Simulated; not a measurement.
**Os(0001) / 5.5 Å vacuum / Zn(0001): current against voltage**

Aim: the current through Os(0001) / 5.5 Å vacuum / Zn(0001) against voltage, with the density solved under bias.

Method: plane-wave DFT, PBEsol, PAW files; density and current solved under bias between two reservoirs (Landauer), atoms on ideal sites; PAW set soft_1.

## (1) Set-up

The cell holds 23 atoms: 12 Os and 11 Zn. Its edges and angles: a = 2.734 Å, b = 2.734 Å, c = 66.754 Å, α = 90.0°, β = 90.0°, γ = 120.0°. It derives from Os and Zn. Regions: left lead, 12 atoms (12 Os); right lead, 11 atoms (11 Zn). Vacuum lies along c.

## (2) The bias sweep

The density is solved on a 8×8 mesh with one point along the slab's normal, since vacuum closes the cell; the transmission takes a finer 18×18 mesh, because tunnelling weighs small parts of the zone. The current is taken at 300 K, and the energy step of 0.036 eV resolves that Fermi function; the density is filled with the wider smearing of 0.1 eV, which the coarser mesh needs. The outer part of each lead acts as a reservoir. Both signs of the bias are run because the two electrodes differ.

The input, input.yaml:

```yaml
crystal:
  lattice:
    - [2.7341, 0.0, 0.0]
    - [-1.36705, 2.3678000565, 0.0]
    - [0.0, 0.0, 66.7539222303]
  atoms:
    - { symbol: Os, position: [0.3333333333, 0.6666666667, 0.1048627521] }
    - { symbol: Os, position: [0.6666666667, 0.3333333333, 0.1372181543] }
    - { symbol: Os, position: [0.3333333333, 0.6666666667, 0.1695735565] }
    - { symbol: Os, position: [0.6666666667, 0.3333333333, 0.2019289586] }
    - { symbol: Os, position: [0.3333333333, 0.6666666667, 0.2342843608] }
    - { symbol: Os, position: [0.6666666667, 0.3333333333, 0.266639763] }
    - { symbol: Os, position: [0.3333333333, 0.6666666667, 0.2989951651] }
    - { symbol: Os, position: [0.6666666667, 0.3333333333, 0.3313505673] }
    - { symbol: Os, position: [0.3333333333, 0.6666666667, 0.3637059695] }
    - { symbol: Os, position: [0.6666666667, 0.3333333333, 0.3960613716] }
    - { symbol: Os, position: [0.3333333333, 0.6666666667, 0.4284167738] }
    - { symbol: Os, position: [0.6666666667, 0.3333333333, 0.460772176] }
    - { symbol: Zn, position: [0.6666666667, 0.3333333333, 0.5431643383] }
    - { symbol: Zn, position: [0.3333333333, 0.6666666667, 0.5783616293] }
    - { symbol: Zn, position: [0.6666666667, 0.3333333333, 0.6135589202] }
    - { symbol: Zn, position: [0.3333333333, 0.6666666667, 0.6487562112] }
    - { symbol: Zn, position: [0.6666666667, 0.3333333333, 0.6839535022] }
    - { symbol: Zn, position: [0.3333333333, 0.6666666667, 0.7191507931] }
    - { symbol: Zn, position: [0.6666666667, 0.3333333333, 0.7543480841] }
    - { symbol: Zn, position: [0.3333333333, 0.6666666667, 0.789545375] }
    - { symbol: Zn, position: [0.6666666667, 0.3333333333, 0.824742666] }
    - { symbol: Zn, position: [0.3333333333, 0.6666666667, 0.8599399569] }
    - { symbol: Zn, position: [0.6666666667, 0.3333333333, 0.8951372479] }
kpoints:
  mp_grid: { grid: [8, 8, 1] }
hamiltonian:
  xc: pbesol
  pseudopotentials: { kind: paw, paw: { folder: soft_1 }, xc_functional: pbe }
scf:
  occupations: { method: fermi_dirac, width: 0.1 }
  max_iter: 80
output:
  current_voltage:
    leads: [[5, 7], [16, 18]]
    bias: [0.8, -0.8, 1.6, -1.6]
    kmesh: [18, 18]
    de: 0.036
    electrode_ends: [11, 12]
  write_potential: true
  write_density: true
  volumetric_format: npy
  elf: true
```

On the command line:

```sh
$ dft run input.yaml --threads 4 --pin off --max-ram 15360MiB --backend cpu --events-out ev --progress --plain --runs-dir out
```

Numbers of over 12 decimals in the logs are rounded to 6 here.

Log:

```text
Engine: dft, aarch64-unknown-linux-gnu
Pseudopotentials: kind: paw
Pseudopotential: Os, paw, valence charge 16, recommended cutoff 420 eV (normal), soft_1/Os.paw
Pseudopotential: Zn, paw, valence charge 12, recommended cutoff 420 eV (normal), soft_1/Zn.paw
Functional definition: PBEsol
  exchange = pbesol_x
  correlation = pbesol_c
Crystal: 23 atoms, lattice volume = 432.152 Å³
Basis set: ecut = 420 eV, 8461 PW (Γ)
Bands: 195, of which v1, the nominal top of the filled ones, is band 162 counted from 1 (161 counted from 0)
Symmetry: 6 space group operations
Space group: P3m1 (ITA 156), of the structure as read, at distance tolerance 7.6e-5 Å
k-points: 10 of 64 (time reversal used)
Non-local potential: Os, projectors of the file, l = 0: 3, l = 1: 2, l = 2: 2, l = 3: 1
Non-local potential: Zn, projectors of the file, l = 0: 2, l = 1: 2, l = 2: 3, l = 3: 1
PAW form: soft (Blöchl's): semilocal exchange-correlation on the pseudo side does not see the compensation charge
PAW frozen core: Os, regenerated for the run's functional, and the local potential with it (the file was generated under x = pbe(κ = 0.804, μ = 0.219515), c = pbe(β = 0.066725))
PAW frozen core: Zn, regenerated for the run's functional, and the local potential with it (the file was generated under x = pbe(κ = 0.804, μ = 0.219515), c = pbe(β = 0.066725))
PAW one-centre angular grid: Os, 590 points (default); XC on 64 Gauss nodes
PAW one-centre angular grid: Zn, 590 points (default); XC on 64 Gauss nodes
Initial wavefunctions: pseudopotential atomic-orbital guess
Functional: x = pbesol(κ = 0.804, μ = 0.123457), c = pbesol(β = 0.046)
SCF iter   1: F=—  HF=-171126.357855 eV  |F-HF|=—  |Δ(HF+E_count)|=         —  Δρ=6.32e-2  dr2=3.79e3  ethr=3.10e-3  ⟨swp⟩=7.4  Hψ=9102  notcnv=0  defer=24
preconditioner: auto → LDOS  [metal: Δε(μ)=0.064 eV  Ē_g=7.277 eV  σ=0.100 eV  W_gap=0.16  n_scr=54 (ndim 8)  ℏωp=27.0 eV  f_vac=0.198  D(μ)=11.06/eV (n_scr^D=44)  β→1.0]
SCF iter   2: F=—  HF=-171122.127123 eV  |F-HF|=—  |Δ(HF+E_count)|=    4.23e0  Δρ=7.99e-2  dr2=1.95e2  ethr=3.10e-3  ⟨swp⟩=3.2  Hψ=4969  notcnv=0  defer=67
SCF iter   3: F=—  HF=-171114.998757 eV  |F-HF|=—  |Δ(HF+E_count)|=    7.13e0  Δρ=1.35e-2  dr2=5.25e0  ethr=3.10e-3  ⟨swp⟩=3.3  Hψ=3851  notcnv=0  defer=40
SCF iter   4: F=—  HF=-171114.696770 eV  |F-HF|=—  |Δ(HF+E_count)|=   3.02e-1  Δρ=9.35e-3  dr2=1.79e0  ethr=1.62e-3  ⟨swp⟩=2.5  Hψ=3632  notcnv=0  defer=47
SCF iter   5: F=—  HF=-171114.636772 eV  |F-HF|=—  |Δ(HF+E_count)|=   6.00e-2  Δρ=1.28e-3  dr2=3.15e-1  ethr=5.52e-4  ⟨swp⟩=2.0  Hψ=3010  notcnv=0  defer=50
SCF iter   6: F=—  HF=-171114.635009 eV  |F-HF|=—  |Δ(HF+E_count)|=   1.76e-3  Δρ=7.94e-4  dr2=2.48e-2  ethr=9.73e-5  ⟨swp⟩=1.8  Hψ=2235  notcnv=0  defer=47
SCF iter   7: F=—  HF=-171114.633991 eV  |F-HF|=—  |Δ(HF+E_count)|=   1.02e-3  Δρ=2.62e-4  dr2=9.92e-4  ethr=7.64e-6  ⟨swp⟩=2.0  Hψ=2872  notcnv=0  defer=47
SCF iter   8: F=—  HF=-171114.634031 eV  |F-HF|=—  |Δ(HF+E_count)|=   3.98e-5  Δρ=1.12e-4  dr2=1.48e-4  ethr=3.06e-7  ⟨swp⟩=2.1  Hψ=3085  notcnv=0  defer=47
SCF iter   9: F=—  HF=-171114.634009 eV  |F-HF|=—  |Δ(HF+E_count)|=   2.23e-5  Δρ=5.66e-5  dr2=4.02e-5  ethr=4.57e-8  ⟨swp⟩=2.3  Hψ=3073  notcnv=0  defer=47
SCF iter  10: F=—  HF=-171114.634294 eV  |F-HF|=—  |Δ(HF+E_count)|=   2.85e-4  Δρ=3.26e-5  dr2=6.65e-6  ethr=1.24e-8  ⟨swp⟩=2.1  Hψ=3081  notcnv=0  defer=47
SCF iter  11: F=—  HF=-171114.634293 eV  |F-HF|=—  |Δ(HF+E_count)|=   7.13e-7  Δρ=1.16e-5  dr2=9.79e-7  ethr=2.05e-9  ⟨swp⟩=3.0  Hψ=3462  notcnv=0  defer=47
SCF iter  12: F=—  HF=-171114.634293 eV  |F-HF|=—  |Δ(HF+E_count)|=   4.36e-8  Δρ=3.26e-6  dr2=1.31e-7  ethr=3.02e-10  ⟨swp⟩=2.6  Hψ=3113  notcnv=0  defer=47
SCF iter  13: F=-171114.634293 eV  HF=-171114.634293 eV  |F-HF|=2.19e-8  |Δ(HF+E_count)|=   1.78e-8  Δρ=2.06e-6  dr2=3.53e-8  ethr=3.09e-11  ⟨swp⟩=13.8  Hψ=8164  notcnv=0
SCF 1 converged in 13 iterations: F = -171114.634293 eV  dr2 = 3.53e-8
  greatest PAW one-centre occupation: 1.000 electrons in one spin orbital (limit 2), on the Os atom at site 8 (counted from 0), in its partial waves of l = 0
bias +0 V, iteration  1: dr2 2.00e-1 eV, mean Fermi level 13.0552 eV
bias +0 V, iteration  2: dr2 3.15e-2 eV, mean Fermi level 13.0590 eV
bias +0 V, iteration  3: dr2 2.31e-3 eV, mean Fermi level 13.0605 eV
bias +0 V, iteration  4: dr2 2.13e-4 eV, mean Fermi level 13.0606 eV
bias +0 V, iteration  5: dr2 2.94e-5 eV, mean Fermi level 13.0609 eV
bias +0 V, iteration  6: dr2 5.93e-6 eV, mean Fermi level 13.0609 eV
bias +0 V, iteration  7: dr2 9.27e-7 eV, mean Fermi level 13.0609 eV
bias +0 V, iteration  8: dr2 2.49e-8 eV, mean Fermi level 13.0609 eV
bias +0.8 V, iteration  1: dr2 3.68e2 eV, mean Fermi level 12.9350 eV
bias +0.8 V, iteration  2: dr2 2.88e0 eV, mean Fermi level 13.0237 eV
bias +0.8 V, iteration  3: dr2 3.14e-1 eV, mean Fermi level 13.0421 eV
bias +0.8 V, iteration  4: dr2 7.48e-3 eV, mean Fermi level 13.0523 eV
bias +0.8 V, iteration  5: dr2 7.47e-4 eV, mean Fermi level 13.0544 eV
bias +0.8 V, iteration  6: dr2 2.56e-5 eV, mean Fermi level 13.0540 eV
bias +0.8 V, iteration  7: dr2 4.24e-6 eV, mean Fermi level 13.0541 eV
bias +0.8 V, iteration  8: dr2 2.12e-6 eV, mean Fermi level 13.0541 eV
bias +0.8 V, iteration  9: dr2 1.89e-7 eV, mean Fermi level 13.0541 eV
bias +0.8 V, iteration 10: dr2 1.47e-8 eV, mean Fermi level 13.0541 eV
bias -0.8 V, iteration  1: dr2 1.16e-2 eV, mean Fermi level 13.0694 eV
bias -0.8 V, iteration  2: dr2 5.08e-3 eV, mean Fermi level 13.0687 eV
bias -0.8 V, iteration  3: dr2 2.19e-3 eV, mean Fermi level 13.0684 eV
bias -0.8 V, iteration  4: dr2 1.94e-4 eV, mean Fermi level 13.0680 eV
bias -0.8 V, iteration  5: dr2 1.37e-5 eV, mean Fermi level 13.0678 eV
bias -0.8 V, iteration  6: dr2 4.47e-6 eV, mean Fermi level 13.0678 eV
bias -0.8 V, iteration  7: dr2 1.27e-6 eV, mean Fermi level 13.0678 eV
bias -0.8 V, iteration  8: dr2 4.13e-7 eV, mean Fermi level 13.0678 eV
bias -0.8 V, iteration  9: dr2 1.26e-7 eV, mean Fermi level 13.0678 eV
bias -0.8 V, iteration 10: dr2 4.09e-8 eV, mean Fermi level 13.0678 eV
bias +1.6 V, iteration  1: dr2 2.78e-1 eV, mean Fermi level 13.0510 eV
bias +1.6 V, iteration  2: dr2 6.20e-2 eV, mean Fermi level 13.0519 eV
bias +1.6 V, iteration  3: dr2 2.66e-3 eV, mean Fermi level 13.0520 eV
bias +1.6 V, iteration  4: dr2 4.48e-4 eV, mean Fermi level 13.0517 eV
bias +1.6 V, iteration  5: dr2 5.32e-5 eV, mean Fermi level 13.0513 eV
bias +1.6 V, iteration  6: dr2 1.43e-5 eV, mean Fermi level 13.0513 eV
bias +1.6 V, iteration  7: dr2 3.34e-6 eV, mean Fermi level 13.0513 eV
bias +1.6 V, iteration  8: dr2 1.05e-6 eV, mean Fermi level 13.0513 eV
bias +1.6 V, iteration  9: dr2 1.06e-7 eV, mean Fermi level 13.0513 eV
bias +1.6 V, iteration 10: dr2 5.94e-9 eV, mean Fermi level 13.0513 eV
bias -1.6 V, iteration  1: dr2 3.21e-1 eV, mean Fermi level 13.0812 eV
bias -1.6 V, iteration  2: dr2 3.90e-2 eV, mean Fermi level 13.0778 eV
bias -1.6 V, iteration  3: dr2 1.42e-2 eV, mean Fermi level 13.0783 eV
bias -1.6 V, iteration  4: dr2 2.14e-3 eV, mean Fermi level 13.0778 eV
bias -1.6 V, iteration  5: dr2 1.49e-4 eV, mean Fermi level 13.0769 eV
bias -1.6 V, iteration  6: dr2 8.43e-6 eV, mean Fermi level 13.0767 eV
bias -1.6 V, iteration  7: dr2 1.86e-6 eV, mean Fermi level 13.0767 eV
bias -1.6 V, iteration  8: dr2 4.41e-7 eV, mean Fermi level 13.0767 eV
bias -1.6 V, iteration  9: dr2 1.14e-7 eV, mean Fermi level 13.0767 eV
bias -1.6 V, iteration 10: dr2 2.72e-8 eV, mean Fermi level 13.0767 eV
transmission: 163 of 1628 steps passed
transmission: 326 of 1628 steps passed
[...]
transmission: 1628 of 1628 steps passed
WARN: The output density's exchange-correlation potential varies sharply where the density is thin. Do not read a vacuum level from v_tot or v_xc, or from such a field of the output density. On a cell that repeats whose density bears no net charge and no dipole along the vacuum's axis use v_es (v_loc + v_h of the components); under efield.dipole_correction with no amplitude use v_es + v_field, which holds any externa [...]
SCF converged after 13 iterations
Free energy (F): -171114.634293 eV
Harris-Foulkes:  -171114.634293 eV  (|F-HF|=2.19e-8)
Internal energy: -171114.297669 eV  (E = F + TS)
E sigma→0 (E₀):  -171114.465981 eV
Entropy (-TS):   -0.336624 eV (-14.636 meV/atom)
Fermi energy:    13.045342 eV
--- Per-component energies (eV) ---
  E_band       = -2409.246228
  E_kinetic    = 7512.867755
  E_local      = -632172.904320  (includes V_loc(G=0)·N_el)
  E_nonlocal   = 11391.189708
  E_hartree    = 310987.857627
  E_xc         = -3642.386763
  E_vxc        = -3511.327518  (∫ρ·V_xc dr)
  E_paw        = -127416.268534  (= ΣΔE_a)
  E_vpaw       = -7604.757531  (= ΣTr[D̂ρ^β])
  E_aug_tail   = 0.002465  (compensation charges beyond the density's cutoff)
  E_ewald      = 262213.597507
  E_core_change = 11.746886  (= ΣΔE_core)
  E_smearing   = -0.336624  (= −TS)
  E_closure    = 0.000000  (closes the sum)
  Σ components = -171114.634293   (vs F -171114.634293, Δ=0.00e0)
--- Band table (eV; the first three rows and the last of 10) ---
  k-point 0: bands = [... 158 lower, 10.9271, 10.9271, 11.6257, 11.6666, 11.6666, 11.9862, 11.9862, 12.2098, ... 29 higher]
  k-point 1: bands = [... 158 lower, 11.1248, 11.2009, 11.2152, 11.3863, 11.5287, 11.6620, 11.6881, 11.8481, ... 29 higher]
  k-point 2: bands = [... 158 lower, 12.0812, 12.1726, 12.2557, 12.3216, 12.3932, 12.6099, 12.6448, 12.6992, ... 29 higher]
  k-point 9: bands = [... 158 lower, 13.1899, 13.7965, 14.0127, 14.0348, 14.1214, 14.3570, 14.4093, 14.4589, ... 29 higher]
--- Current–voltage curve ---
  leads      : [5, 7] from 7.00 to 30.76 and [16, 18] from 36.26 to 59.75 Å, reservoirs outside 22.12 and 44.80
  electrodes : end at 30.76 and 36.26 Å
  density    : 226 bands, filled at a thermal energy of 1.000e-1 eV; current at 300 K
  bias (V)   current (A)   every other point   every other energy   edges, levels   drop (V)   electrons moved   misfit (meV)   iterations
        +0      0.0000e0            0.0000e0             0.0000e0        0.0000e0     +0.000            0.00e0           84.1   8
      +0.8     1.4827e-6           1.2863e-6            1.4960e-6       1.3356e-8     +0.778           1.04e-2           83.1   10
      -0.8    -6.7503e-7          -6.5096e-7           -6.7559e-7       2.8979e-9     -0.788          -1.04e-2           82.3   10
      +1.6     3.1006e-6           2.5166e-6            3.1010e-6       2.1159e-8     +1.547           2.00e-2           82.5   10
      -1.6    -1.1805e-6          -1.0789e-6           -1.1787e-6      4.8249e-10     -1.579          -2.17e-2           81.2   10
  At 0 V the conductance is 9.9509e-7 S, 1.5371e13 S/m².
```

The job ended after 17 min (4 threads of Arm Neoverse V1, shared host; peak memory 2.8 GiB).

The column dr2 measures how far the density is from self-consistency, as an energy; F and HF (Harris–Foulkes) agree once it is small.

Numbers from this step:

```yaml
free_energy: -171114.6343 eV
energy_at_zero_smearing: -171114.4660 eV
fermi_energy: 13.05 eV
conductance_at_0_v: 1.54e13 S/m²
conductance_at_0_v_per_cell: 0.01284 G₀
current_at_0p8_v: 1.48e-6 A
voltage_drop_at_0p8_v: 0.7782 V
current_at_minus_0p8_v: -6.75e-7 A
voltage_drop_at_minus_0p8_v: -0.7884 V
current_at_1p6_v: 3.10e-6 A
voltage_drop_at_1p6_v: 1.547 V
current_at_minus_1p6_v: -1.18e-6 A
voltage_drop_at_minus_1p6_v: -1.579 V
cell_area: 6.474 Å²
i_v_at_the_lowest_positive_bias_per_cell: 0.02392 G₀
```

Cell area 6.474 Å². Table of current through one cell, I by bias:

| bias (V) | current through one cell, I (μA) |
| --- | --- |
| -1.60 | -1.18 |
| -0.80 | -0.675 |
| 0.00 | 0 |
| 0.80 | 1.48 |
| 1.60 | 3.10 |

Curves for up to five of the biases; the window between the two Fermi levels is ±V/2. The transmission per spin, zone mean by energy, zero at the mean Fermi level; read off at these points:

| energy (eV) | 0 V | 0.8 V | -0.8 V | 1.6 V | -1.6 V |
| --- | --- | --- | --- | --- | --- |
| -1.00 | - | - | - | 0.00642 | 0.0131 |
| -0.90 | - | - | - | 0.00514 | 0.00642 |
| -0.80 | - | - | - | 0.00329 | 0.00544 |
| -0.70 | - | - | - | 0.00517 | 0.00597 |
| -0.60 | - | 0.0214 | 0.0169 | 0.0207 | 0.00554 |
| -0.50 | - | 0.0233 | 0.0108 | 0.0217 | 0.00661 |
| -0.40 | - | 0.0275 | 0.00924 | 0.0220 | 0.00601 |
| -0.36 | - | 0.0495 | 0.00941 | 0.0137 | 0.00609 |
| -0.30 | - | 0.0324 | 0.0102 | 0.0190 | 0.00670 |
| -0.20 | 0.0155 | 0.0236 | 0.00908 | 0.0342 | 0.0139 |
| -0.18 | 0.0145 | 0.0224 | 0.00892 | 0.0407 | 0.00933 |
| -0.14 | 0.0154 | 0.0224 | 0.00861 | 0.0323 | 0.0131 |
| -0.10 | 0.0128 | 0.0223 | 0.0100 | 0.0281 | 0.00837 |
| 0.00 | 0.0126 | 0.0319 | 0.00845 | 0.0655 | 0.00837 |
| 0.04 | 0.0132 | 0.0317 | 0.00857 | 0.0415 | 0.00804 |
| 0.07 | 0.0136 | 0.0252 | 0.00905 | 0.0350 | 0.00905 |
| 0.10 | 0.0125 | 0.0215 | 0.00928 | 0.0321 | 0.00984 |
| 0.18 | 0.0111 | 0.0182 | 0.0616 | 0.0279 | 0.00925 |
| 0.20 | 0.0111 | 0.0179 | 0.0248 | 0.0274 | 0.00903 |
| 0.30 | - | 0.0143 | 0.0102 | 0.0316 | 0.00945 |
| 0.40 | - | 0.0157 | 0.0114 | 0.0295 | 0.0133 |
| 0.50 | - | 0.0150 | 0.0124 | 0.0211 | 0.0121 |
| 0.60 | - | 0.0141 | 0.0108 | 0.0235 | 0.0124 |
| 0.70 | - | - | - | 0.0189 | 0.0132 |
| 0.80 | - | - | - | 0.0170 | 0.0133 |
| 0.90 | - | - | - | 0.0171 | 0.0158 |
| 1.00 | - | - | - | 0.0169 | 0.0165 |

Open channels of the leads at 0 V, zone mean against energy, zero at the Fermi level:

| energy (eV) | channels left | channels right |
| --- | --- | --- |
| -0.288 | 1.23 | 0.812 |
| -0.252 | 1.23 | 0.812 |
| -0.216 | 1.23 | 0.812 |
| -0.180 | 1.23 | 0.775 |
| -0.144 | 1.23 | 0.762 |
| -0.108 | 1.21 | 0.762 |
| -0.072 | 1.21 | 0.762 |
| -0.036 | 1.28 | 0.846 |
| 0.000 | 1.19 | 0.855 |
| 0.036 | 1.23 | 0.855 |
| 0.072 | 1.23 | 0.892 |
| 0.108 | 1.26 | 0.929 |
| 0.144 | 1.21 | 0.873 |
| 0.180 | 1.21 | 0.873 |
| 0.216 | 1.21 | 0.873 |
| 0.252 | 1.21 | 0.948 |
| 0.288 | 1.21 | 0.948 |

The Hartree potential energy less that at 0 V, planar mean by z:

| z (Å) | 0.8 V (eV) | -0.8 V (eV) | 1.6 V (eV) | -1.6 V (eV) |
| --- | --- | --- | --- | --- |
| 0 | -0.0025 | -0.00981 | -0.00641 | -0.0171 |
| 5 | 0.366 | -0.365 | 0.736 | -0.734 |
| 10 | 0.394 | -0.395 | 0.793 | -0.787 |
| 15 | 0.391 | -0.392 | 0.785 | -0.782 |
| 20 | 0.386 | -0.385 | 0.772 | -0.769 |
| 25 | 0.382 | -0.387 | 0.757 | -0.777 |
| 30 | 0.381 | -0.384 | 0.749 | -0.776 |
| 35 | -0.331 | 0.341 | -0.656 | 0.689 |
| 40 | -0.396 | 0.400 | -0.785 | 0.801 |
| 45 | -0.393 | 0.401 | -0.780 | 0.804 |
| 50 | -0.393 | 0.400 | -0.781 | 0.802 |
| 55 | -0.402 | 0.401 | -0.798 | 0.805 |
| 60 | -0.400 | 0.403 | -0.795 | 0.808 |
| 65 | -0.135 | 0.120 | -0.275 | 0.244 |

Electrostatic potential energy in the ca plane at fractional y = 0.333, with atoms of Os and Zn within 0.2 Å of it. With pseudopotentials it is smooth inside the atoms' cores, unlike the true potential.

Ten even steps from '0' (-63 eV) to '9' (18 eV), each cell a mean:
```
86324798888985325899999999997546899999999754
73001689999972002699999999985113799999998411
72001589999962001689999999984002699999998400
73002689989973002799999999985214799999998521
86446898778986446899999999998657999988999865
98888987657898888999999999999889999877899988
99889987556899889999999999999999999767899999
98778998667898778999999999999889999877999988
```
Columns run along c (16.0 Å, from fractional 0.38 to 0.62 of the cell; values clipped at the 3rd and 97th percentile), rows up along a (2.7 Å). Atoms in or near the plane, at fractional coordinates: Os at (0.40, 0.67), Os at (0.46, 0.67), Zn at (0.54, 0.67), Zn at (0.61, 0.67).

[end of part 1 of 2]

[Logs are printed without paths, hosts, clocks, repeated set-up lines and the standing remarks that a program may print on its own settings, such as how far it seeks lower states.]

[Hosts, paths, dates, database ids (printed as entryN), source tags and the programs' standing remarks are cut or masked in the printed files.]
